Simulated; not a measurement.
# H6PbCBr3N (CH3NH3PbBr3): the dielectric response by several routes

Wanted: ε∞ of H6PbCBr3N (CH3NH3PbBr3) from perturbation theory and the RPA step of G0W0, with cost.

Main program and level: unnamed code; linear response on PBEsol, plane waves, PAW.

The structure was built from a prototype and need not be the compound's stable phase.

**1. The starting structure**

The cell holds 12 atoms: 1 C, 1 N, 6 H, 1 Pb and 3 Br. Its edges and angles: a = 5.821 Å, b = 5.941 Å, c = 5.759 Å, α = 90.1°, β = 90.0°, γ = 89.4°. It derives from Br3C1H6N1Pb1.

The structure was relaxed with PBEsol-D3(BJ). The runs that relaxed it are not among those shown. Spin-orbit coupling is left out unless a step names it.

**2. Response to a homogeneous field**

The response to a uniform field gives ε∞, a yardstick for the screening that GW builds on its mesh.

This step: dielectric response by perturbation theory, PBEsol, plane waves, PAW; PAW set soft_1.

input.yaml

```yaml
crystal:
  lattice:
    - [5.8213187309, 0.0324159757, 0.0022712583]
    - [0.0324159757, 5.9404160638, -0.0047210805]
    - [0.0022712583, -0.0047210805, 5.7590484621]
  atoms:
    - { symbol: C, position: [0.9047910036, 0.9540312406, 0.9996755484] }
    - { symbol: "N", position: [0.1331001664, 0.0598188283, 0.000403052] }
    - { symbol: H, position: [0.9282636413, 0.7704293229, 0.9981643961] }
    - { symbol: H, position: [0.2285468519, 1.0146442665, 0.8532031015] }
    - { symbol: H, position: [0.8111075916, 0.007871173, 0.8434813284] }
    - { symbol: H, position: [0.1245904708, 0.2347170579, 0.0016984932] }
    - { symbol: H, position: [0.8109581835, 0.0060073127, 0.1567673347] }
    - { symbol: H, position: [0.2283561027, 1.0132046161, 0.1469151635] }
    - { symbol: Pb, position: [0.484565248, 0.4906182816, 0.4998481534] }
    - { symbol: Br, position: [0.4190289606, 0.5445179638, -0.0001332024] }
    - { symbol: Br, position: [0.4409374489, -0.0132096713, 0.500150562] }
    - { symbol: Br, position: [-0.0243269835, 0.4165431027, 0.4995236299] }
kpoints:
  mp_grid: { grid: [4, 4, 4] }
hamiltonian:
  xc: pbesol
  pseudopotentials: { kind: paw, paw: { folder: soft_1 }, xc_functional: pbe }
scf:
  occupations: { method: fixed }
dielectric: {}
```

The run is started by

```sh
> dft run input.yaml --threads 2 --pin off --max-ram 92160MiB --backend cuda --events-out ev --progress --plain --runs-dir out --devices 1 --max-vram 13GiB
```

Numbers of over 12 decimals in the logs are rounded to 6 here.

The log of the run:

```text
GPUs: using 1 of 1 available (devices: 1).
Engine: dft, x86_64-unknown-linux-gnu
Pseudopotentials: kind: paw
Pseudopotential: C, paw, valence charge 4, recommended cutoff 420 eV (normal), soft_1/C.paw
Pseudopotential: N, paw, valence charge 5, recommended cutoff 420 eV (normal), soft_1/N.paw
Pseudopotential: H, paw, valence charge 1, recommended cutoff 420 eV (normal), soft_1/H.paw
Pseudopotential: Pb, paw, valence charge 14, recommended cutoff 420 eV (normal), soft_1/Pb.paw
Pseudopotential: Br, paw, valence charge 7, recommended cutoff 420 eV (normal), soft_1/Br.paw
Functional definition: PBEsol
  exchange = pbesol_x
  correlation = pbesol_c
device memory: the entry about to start is reckoned to put 1.8 GiB on a device that reports 63.8 GiB free (of which the cap on the GPU budget leaves the run 13.0 GiB)
GPU FFT provider: cuFFT
GPU libraries: cuBLAS 13.8.2, cuFFT 12.4.0, cuSOLVER 12.3.4
Crystal: 12 atoms, lattice volume = 199.148 Å³
Basis set: ecut = 420 eV, 3881 PW (Γ), exchange–correlation on 80×80×80 points (8 copies of the dense FFT grid, shifted against one another)
Bands: 37, of which v1, the nominal top of the filled ones, is band 25 counted from 1 (24 counted from 0)
Symmetry: 1 space group operations
k-points: 36 of 64 (time reversal used)
Non-local potential: C, projectors of the file, l = 0: 2, l = 1: 2, l = 2: 1
Non-local potential: N, projectors of the file, l = 0: 2, l = 1: 2, l = 2: 1
Non-local potential: H, projectors of the file, l = 0: 2, l = 1: 1
Non-local potential: Pb, projectors of the file, l = 0: 2, l = 1: 2, l = 2: 2, l = 3: 1
Non-local potential: Br, projectors of the file, l = 0: 2, l = 1: 2, l = 2: 2
PAW form: soft (Blöchl's): semilocal exchange-correlation on the pseudo side does not see the compensation charge
PAW frozen core: C, regenerated for the run's functional, and the local potential with it (the file was generated under x = pbe(κ = 0.804, μ = 0.219515), c = pbe(β = 0.066725))
PAW frozen core: N, regenerated for the run's functional, and the local potential with it (the file was generated under x = pbe(κ = 0.804, μ = 0.219515), c = pbe(β = 0.066725))
PAW frozen core: Pb, regenerated for the run's functional, and the local potential with it (the file was generated under x = pbe(κ = 0.804, μ = 0.219515), c = pbe(β = 0.066725))
PAW frozen core: Br, regenerated for the run's functional, and the local potential with it (the file was generated under x = pbe(κ = 0.804, μ = 0.219515), c = pbe(β = 0.066725))
PAW one-centre angular grid: C, 110 points (default); XC on 64 Gauss nodes
PAW one-centre angular grid: N, 110 points (default); XC on 64 Gauss nodes
PAW one-centre angular grid: H, 110 points (default); XC on 64 Gauss nodes
PAW one-centre angular grid: Pb, 590 points (default); XC on 64 Gauss nodes
PAW one-centre angular grid: Br, 110 points (default); XC on 64 Gauss nodes
Initial density: superposition of atomic densities (chi_scale 0.1, normalization cell), built separately for each of the 2 bonded fragments (scf.initial_density.interfragment_charge_transfer: auto; true builds it for the cell as a whole; a typed value also counts as a typed key of the start: scf.initial_density.chi_scale says what that changes, if anything)
Initial wavefunctions: pseudopotential atomic-orbital guess
GPU buffer pool allocated for 64000 grid points (all kernels)
GPU transforms: local potential and band sums: pruned to the plane-wave sphere, on 40×40×40
Functional: x = pbesol(κ = 0.804, μ = 0.123457), c = pbesol(β = 0.046)
SCF iter   1: F=—  HF=-20694.344230 eV  |F-HF|=—  |Δ(HF+E_count)|=         —  Δρ=6.40e-2  dr2=7.63e0  ethr=3.10e-3  ⟨swp⟩=4.9  Hψ=5048  notcnv=0  defer=352
preconditioner: auto → Resta (q_TF=auto, 2.167 Å⁻¹)  ε∞=2.5  [insulator: Δε(μ)=2.016 eV  Ē_g=14.802 eV  n_scr=30 (ndim 8)  ℏωp=18.2 eV  f_vac=0.023  ε∞_Penn≈2.5]
SCF iter   2: F=—  HF=-20692.201026 eV  |F-HF|=—  |Δ(HF+E_count)|=    2.14e0  Δρ=2.92e-2  dr2=1.18e0  ethr=3.10e-3  ⟨swp⟩=2.2  Hψ=2733  notcnv=0  defer=343
SCF iter   3: F=—  HF=-20691.894262 eV  |F-HF|=—  |Δ(HF+E_count)|=   3.07e-1  Δρ=7.16e-3  dr2=8.49e-2  ethr=2.36e-3  ⟨swp⟩=2.0  Hψ=2095  notcnv=0  defer=355
SCF iter   4: F=—  HF=-20691.898755 eV  |F-HF|=—  |Δ(HF+E_count)|=   4.49e-3  Δρ=1.42e-3  dr2=3.48e-3  ethr=1.70e-4  ⟨swp⟩=2.0  Hψ=2253  notcnv=0  defer=360
SCF iter   5: F=—  HF=-20691.902934 eV  |F-HF|=—  |Δ(HF+E_count)|=   4.18e-3  Δρ=5.11e-4  dr2=5.47e-4  ethr=6.97e-6  ⟨swp⟩=2.3  Hψ=2118  notcnv=0  defer=360
SCF iter   6: F=—  HF=-20691.903249 eV  |F-HF|=—  |Δ(HF+E_count)|=   3.14e-4  Δρ=1.90e-4  dr2=7.40e-5  ethr=1.09e-6  ⟨swp⟩=2.0  Hψ=1997  notcnv=0  defer=360
SCF iter   7: F=—  HF=-20691.903336 eV  |F-HF|=—  |Δ(HF+E_count)|=   8.69e-5  Δρ=4.32e-5  dr2=5.75e-6  ethr=1.48e-7  ⟨swp⟩=2.0  Hψ=1979  notcnv=0  defer=338
SCF iter   8: F=—  HF=-20691.903233 eV  |F-HF|=—  |Δ(HF+E_count)|=   1.03e-4  Δρ=1.25e-5  dr2=5.20e-7  ethr=1.15e-8  ⟨swp⟩=2.0  Hψ=2124  notcnv=0  defer=278
SCF iter   9: F=—  HF=-20691.903234 eV  |F-HF|=—  |Δ(HF+E_count)|=   1.25e-6  Δρ=3.47e-6  dr2=3.34e-8  ethr=1.04e-9  ⟨swp⟩=3.0  Hψ=2319  notcnv=0  defer=313
SCF iter  10: F=—  HF=-20691.903234 eV  |F-HF|=—  |Δ(HF+E_count)|=   4.55e-8  Δρ=1.03e-6  dr2=3.14e-9  ethr=6.68e-11  ⟨swp⟩=2.0  Hψ=1982  notcnv=0  defer=316
SCF iter  11: F=—  HF=-20691.903234 eV  |F-HF|=—  |Δ(HF+E_count)|=   4.21e-9  Δρ=2.92e-7  dr2=2.03e-10  ethr=6.27e-12  ⟨swp⟩=2.0  Hψ=1982  notcnv=0  defer=316
SCF iter  12: F=-20691.903234 eV  HF=-20691.903234 eV  |F-HF|=7.28e-12  |Δ(HF+E_count)|=  3.06e-10  Δρ=8.95e-8  dr2=2.17e-11  ethr=1.00e-12  ⟨swp⟩=14.2  Hψ=7872  notcnv=0
SCF 1 converged in 12 iterations: F = -20691.903234 eV  dr2 = 2.17e-11
  greatest PAW one-centre occupation: 0.982 electrons in one spin orbital (limit 2), on the Pb atom at site 8 (counted from 0), in its partial waves of l = 2
the response reads at least the filled bands of the reference SCF and the lowest empty band at each k-point, and that SCF's band table does not vouch for those bands. The notice of the band table in this run's record says why
device memory: the entry about to start is reckoned to put 0.1 GiB (of the 0.2 GiB reckoned in all, the device holds 0.1 GiB already) on a device that reports 62.3 GiB free (of which the cap on the GPU budget leaves the run 12.9 GiB)
device memory: the entry about to start is reckoned to put 1.6 GiB (of the 1.8 GiB reckoned in all, the device holds 0.1 GiB already) on a device that reports 62.3 GiB free (of which the cap on the GPU budget leaves the run 12.9 GiB)
DFPT response loops at Γ: preconditioner auto → Resta (q_TF=auto, 2.167 Å⁻¹)  ε∞=5.5 (no band partly filled); β = 1.00, the filter's whole step (`scf.mixing.beta` (0.50) is not read by the response loops at its default; to damp them type it under 1.00, their step now; it binds the ground state too); Broyden in place of MSR1
── the response to a field inside a basis, on 8×8×8 k-points: an SCF that follows is theirs, and a resumed run solves both again ──
device memory: the entry about to start is reckoned to put 1.3 GiB on a device that reports 63.8 GiB free (of which the cap on the GPU budget leaves the run 12.9 GiB)
GPU FFT provider: cuFFT
GPU libraries: cuBLAS 13.8.2, cuFFT 12.4.0, cuSOLVER 12.3.4
Bands: 26, of which v1, the nominal top of the filled ones, is band 25 counted from 1 (24 counted from 0)
k-points: 256 of 512 (time reversal used)
Initial density: handed on by an earlier stage of this run
Initial wavefunctions: pseudopotential atomic-orbital guess (no wavefunctions were taken with the density)
GPU buffer pool allocated for 64000 grid points (all kernels)
GPU transforms: band sums: pruned to the plane-wave sphere, on 40×40×40
Eigensolver: Dense (256 Hₖ)
SCF iter   1: F=—  HF=-20691.884430 eV  |F-HF|=—  |Δ(HF+E_count)|=         —  Δρ=4.31e-4  dr2=2.41e-4  ethr=1.00e-1
preconditioner: auto → Resta (q_TF=auto, 2.167 Å⁻¹)  ε∞=3.6  [insulator: Δε(μ)=2.025 eV  Ē_g=11.251 eV  n_scr=30 (ndim 8)  ℏωp=18.2 eV  f_vac=0.075  ε∞_Penn≈3.6]
SCF iter   2: F=—  HF=-20691.884416 eV  |F-HF|=—  |Δ(HF+E_count)|=   1.37e-5  Δρ=2.16e-4  dr2=5.12e-5  ethr=4.81e-7
SCF iter   3: F=—  HF=-20691.884420 eV  |F-HF|=—  |Δ(HF+E_count)|=   4.14e-6  Δρ=2.51e-5  dr2=1.22e-6  ethr=1.02e-7
SCF iter   4: F=—  HF=-20691.884420 eV  |F-HF|=—  |Δ(HF+E_count)|=   9.99e-8  Δρ=6.45e-6  dr2=1.23e-7  ethr=2.44e-9
SCF iter   5: F=-20691.884420 eV  HF=-20691.884420 eV  |F-HF|=1.11e-8  |Δ(HF+E_count)|=   4.05e-9  Δρ=3.53e-6  dr2=2.45e-8  ethr=2.46e-10
SCF 1 converged in 5 iterations: F = -20691.884420 eV  dr2 = 2.45e-8
device memory: the entry about to start is reckoned to put 0.1 GiB (of the 1.1 GiB reckoned in all, the device holds 1.0 GiB already) on a device that reports 58.3 GiB free (of which the cap on the GPU budget leaves the run 12.3 GiB)
device memory: the entry about to start is reckoned to put 7.0 GiB on a device that reports 56.6 GiB free (of which the cap on the GPU budget leaves the run 12.7 GiB)
DFPT response loops at Γ: preconditioner auto → Resta (q_TF=auto, 2.167 Å⁻¹)  ε∞=5.4 (no band partly filled); β = 1.00, the filter's whole step (`scf.mixing.beta` (0.50) is not read by the response loops at its default; to damp them type it under 1.00, their step now; it binds the ground state too); Broyden in place of MSR1
SCF converged after 12 iterations
Free energy (F): -20691.903234 eV
Harris-Foulkes:  -20691.903234 eV  (|F-HF|=7.28e-12)
Internal energy: -20691.903234 eV  (E = F + TS)
E sigma→0 (E₀):  -20691.903234 eV
Fermi energy:    2.745925 eV
--- Per-component energies (eV) ---
  E_band       = -298.883881
  E_kinetic    = 986.400150
  E_local      = -2856.023998  (includes V_loc(G=0)·N_el)
  E_nonlocal   = 525.311331
  E_hartree    = 1012.837616
  E_xc         = -946.582979
  E_vxc        = -665.175630  (∫ρ·V_xc dr)
  E_paw        = -17270.479709  (= ΣΔE_a)
  E_vpaw       = -315.065632  (= ΣTr[D̂ρ^β])
  E_aug_tail   = -0.005247  (compensation charges beyond the density's cutoff)
  E_ewald      = -2143.748580
  E_core_change = 0.388182  (= ΣΔE_core)
  E_smearing   = -0.000000  (= −TS)
  E_closure    = 0.000000  (closes the sum)
  Σ components = -20691.903234   (vs F -20691.903234, Δ=0.00e0)
--- Band table (eV; the first three rows and the last of 36) ---
  k-point 0: bands = [... 21 lower, 0.9325, 0.9977, 1.2029, 1.2928, 6.5360, 7.6198, 7.8134, 8.0588, ... 8 higher]
  k-point 1: bands = [... 21 lower, 0.9101, 1.0101, 1.2223, 1.3402, 6.8634, 7.1698, 7.5898, 8.1653, ... 8 higher]
  k-point 2: bands = [... 21 lower, 1.0045, 1.1372, 1.2337, 1.7364, 5.7828, 7.4549, 8.0785, 8.1034, ... 8 higher]
  k-point 35: bands = [... 21 lower, 1.1310, 1.4801, 1.4839, 2.7459, 4.7612, 4.7910, 5.0741, 7.9090, ... 8 higher]
--- Dielectric response (ions clamped): 3 representative field directions + reference, inside a basis on a mesh of 512 k-points (Σ response iterations 18) ---
  ε∞ (high-frequency dielectric tensor):
        4.824468    -0.083290    -0.000027
       -0.083290     4.585866    -0.002200
       -0.000027    -0.002200     4.723288
  Born effective charges Z* (e; rows j = field, columns β = displacement):
    site 0:
         0.41462    0.16297    0.00161
         0.18815    0.08318    0.00014
         0.00150    0.00072   -0.01800
    site 1:
        -0.64582   -0.11919    0.00264
        -0.09071   -0.52408   -0.00275
         0.00313   -0.00088   -0.93046
    site 2:
         0.12532   -0.03733   -0.00013
         0.00871   -0.00464   -0.00016
         0.00062   -0.00020    0.14728
    site 3:
         0.35681   -0.14023   -0.36369
        -0.12589    0.32533    0.02385
        -0.38760    0.03295    0.85127
    site 4:
         0.10135    0.03517    0.00603
         0.00564    0.12154    0.01117
         0.02499    0.02207    0.09407
    site 5:
         0.32607    0.22415   -0.00378
         0.17301    0.62557    0.00250
        -0.00360    0.00173    0.42361
    site 6:
         0.10180    0.03388   -0.00668
         0.00516    0.12284   -0.00923
        -0.02624   -0.02026    0.09282
    site 7:
         0.35621   -0.14339    0.36066
        -0.12644    0.32813   -0.02091
         0.38470   -0.03297    0.84691
    site 8:
         4.31964   -0.13993    0.00155
        -0.12466    3.89006   -0.00871
         0.00128   -0.00511    4.13232
    site 9:
        -0.64018   -0.06354    0.00057
        -0.07224   -0.74815    0.00188
        -0.00013    0.00331   -3.89777
    site 10:
        -0.71636    0.13542    0.00111
         0.00156   -3.57428    0.00361
         0.00114   -0.00023   -1.04795
    site 11:
        -4.09945    0.05201    0.00013
         0.15772   -0.64550   -0.00138
         0.00022   -0.00113   -0.69411
  Z* charge neutrality: 1.589e-2 e pre-enforcement
  solved inside a basis spanned on kpoints, on 8×8×8 k-points, its susceptibility summed on 10×10×10: ε∞ is read to err by 2.7e-2, Z* by 5.2e-2 e (field_mesh: kpoints solves on kpoints); Z* is corrected for what the basis lacks
```

The job ended after 2.1 min (1 × NVIDIA H100 80GB HBM3 (shared by 6 runs) with 2 threads of AMD EPYC 7R13 (Zen 3), shared host; peak memory 7 GiB; 2.9 min of CPU time).

In the SCF lines HF is the Harris–Foulkes energy and dr2 the Hartree energy of the density residual, in eV; the loop may stop once dr2 is under the threshold and the program's other checks hold. Hψ counts applications of the Hamiltonian.

This step gave:

| Property | Result |
| --- | --- |
| stated error of ε∞ | 0.027 |

One over ε∞ averages 0.21, somewhat under the quarter of exact exchange in PBE0.

High-frequency dielectric tensor:

```
 4.82 -0.08  0.00
-0.08  4.59  0.00
 0.00  0.00  4.72
```

Born effective charge (e), principal values of the symmetric part by kind of site:

| atom | atoms with these values | low | middle | high | mean |
| --- | --- | --- | --- | --- | --- |
| C1 | 1 | -0.02 | 0.01 | 0.49 | 0.16 |
| N2 | 1 | -0.93 | -0.71 | -0.46 | -0.70 |
| H3 | 1 | -0.01 | 0.13 | 0.15 | 0.09 |
| H4 | 2 | 0.10 | 0.37 | 1.06 | 0.51 |
| H5 | 2 | 0.08 | 0.09 | 0.14 | 0.11 |
| H6 | 1 | 0.23 | 0.42 | 0.72 | 0.46 |
| Pb9 | 1 | 3.85 | 4.13 | 4.36 | 4.11 |
| Br10 | 1 | -3.90 | -0.78 | -0.61 | -1.76 |
| Br11 | 1 | -3.58 | -1.05 | -0.71 | -1.78 |
| Br12 | 1 | -4.10 | -0.69 | -0.64 | -1.81 |

In full for Pb9:

```
 4.32 -0.14  0.00
-0.12  3.89 -0.01
 0.00 -0.01  4.13
```

**3. RPA screening from the G0W0 run**

Now the one-shot GW correction: screening in the RPA, then the self-energy of the levels asked for. This step takes PAW set soft_1 files.

This step: G0W0 on PBEsol, plane waves, PAW; PAW set soft_1.

Changes to input.yaml since step 2:

```diff
@@ -25,2 +25,7 @@
   occupations: { method: fixed }
-dielectric: {}
+gw:
+  n_empty_bands: 670
+  ecut_chi: 130.0
+  qp_bands: [v4, c4]
+  qp_kpoints: band_edges
+  screening: { model: contour_deformation }
```

The log of the run:

```text
GPUs: using 1 of 1 available (devices: 1).
[...]
GPU FFT provider: cuFFT
GPU libraries: cuBLAS 13.8.2, cuFFT 12.4.0, cuSOLVER 12.3.4
Crystal: 12 atoms, lattice volume = 199.148 Å³
Basis set: ecut = 420 eV, 3881 PW (Γ)
Bands: 37, of which v1, the nominal top of the filled ones, is band 25 counted from 1 (24 counted from 0)
[... 1 set-up line as in the run before ...]
[...]
k-points: 36 of 64 (time reversal used)
[...]
0    29      8.0589    -5.7257    -3.8164   -10.0257  0.7841     8.5491     8.5426  root
[...]
35    26      4.7612    -8.6828    -3.3151   -12.4376  0.7931     5.2041     5.2009  root
    35    27      4.7910    -8.3299    -3.3387   -12.1276  0.7956     5.2534     5.2499  root
    35    28      5.0742    -8.8145    -3.3133   -12.5678  0.7927     5.5175     5.5142  root
    35    29      7.9090    -4.6185    -3.7666    -9.0227  0.8098     8.5541     8.5466  root
[key lines of the parts left out:]
SCF converged after 9 iterations
Free energy (F): -20691.903354 eV
Fermi energy:    2.745936 eV
```

Run time: 4.2 min. Hardware: 1 × NVIDIA H100 80GB HBM3 (shared by 6 runs) with 2 threads; peak memory 5.3 GiB.

Numbers from this step:

* bands summed: 695
* RPA ε∞ on this mesh (eigenvalues): 4.853, 4.928, 5.079
* plane waves in the screening matrix: 697
* G0W0 gap on the mesh: 3.132 eV
* k of the valence top: -0.5, -0.5, -0.5
* k of the conduction bottom: -0.5, -0.5, -0.5
* starting gap on the mesh: 2.015 eV
* least direct G0W0 gap on the computed points: 3.132 eV

The gap on the mesh goes from 2.02 eV to 3.13 eV, a correction of +1.12 eV. Between the two edge states, bare exchange in place of the xc potential would open the gap by 5.14 eV, and correlation takes back 4.02 eV.

Mean over the mesh in bins of 0.25 1/Å. Static inverse dielectric function, diagonal against length of q+G:

| length of q+G (Å⁻¹) | static inverse dielectric function, diagonal |
| --- | --- |
| 0.27 | 0.286 |
| 0.52 | 0.345 |
| 0.77 | 0.416 |
| 1.02 | 0.485 |
| 1.26 | 0.547 |
| 1.51 | 0.609 |
| 1.75 | 0.666 |
| 2.00 | 0.718 |
| 2.26 | 0.764 |
| 2.50 | 0.801 |
| 2.75 | 0.832 |
| 3.01 | 0.857 |
| 3.26 | 0.879 |
| 3.51 | 0.898 |
| 3.75 | 0.914 |
| 4.00 | 0.928 |
| 4.25 | 0.940 |
| 4.50 | 0.950 |
| 4.75 | 0.959 |
| 5.00 | 0.967 |
| 5.25 | 0.973 |
| 5.50 | 0.979 |
| 5.74 | 0.983 |

**4. The values together**

Times are wall times on 1 × NVIDIA H100 80GB HBM3 (shared by 6 runs) with 2 threads of AMD EPYC 7R13 (Zen 3), shared host, good to a factor of about two.

| method | mesh | ε∞, low | middle | high | mean | time |
| --- | --- | --- | --- | --- | --- | --- |
| perturbation theory (local fields and xc kernel) | 4×4×4 (response on 512 points) | 4.56 | 4.72 | 4.85 | 4.71 | 2.1 min |
| RPA with local fields, on the GW mesh | 4×4×4 | 4.85 | 4.93 | 5.08 | 4.95 | 4.2 min |

**5. Results**

```yaml
perturbation_theory_local_fields_and_xc_kernel: 4.56, 4.72, 4.85
rpa_with_local_fields_on_the_gw_mesh: 4.85, 4.93, 5.08
```

**Reading.** Mean Born effective charge: C1 0.16, N2 -0.70, H3 0.09, H4 0.51, H5 0.11, H6 0.46 e. The RPA values on the 4×4×4 mesh average 1.05 times those of perturbation theory (means 4.95 and 4.71). Without the xc kernel RPA should lie a little lower; it lies higher here. Perturbation theory sums its response on a denser mesh of its own, so the coarser sum of the GW run is the likely cause. Ions are clamped, so the lattice part of the static constant is not in these numbers.

[Paths, hosts, dates, memory and timing lines, banners, echoed tables and standing remarks are left out of the program output.]

[Logs are printed without paths, hosts, clocks, repeated set-up lines and the standing remarks that a program may print on its own settings, such as how far it seeks lower states.]

[Runs of the session that timed out or met a known fault of the program may be left out.]

[Cells called generated may have been cut or substituted from an entry of the Crystallography Open Database or the Materials Project.]

[Hosts, paths, dates, database ids (printed as entryN), source tags and the programs' standing remarks are cut or masked in the printed files.]
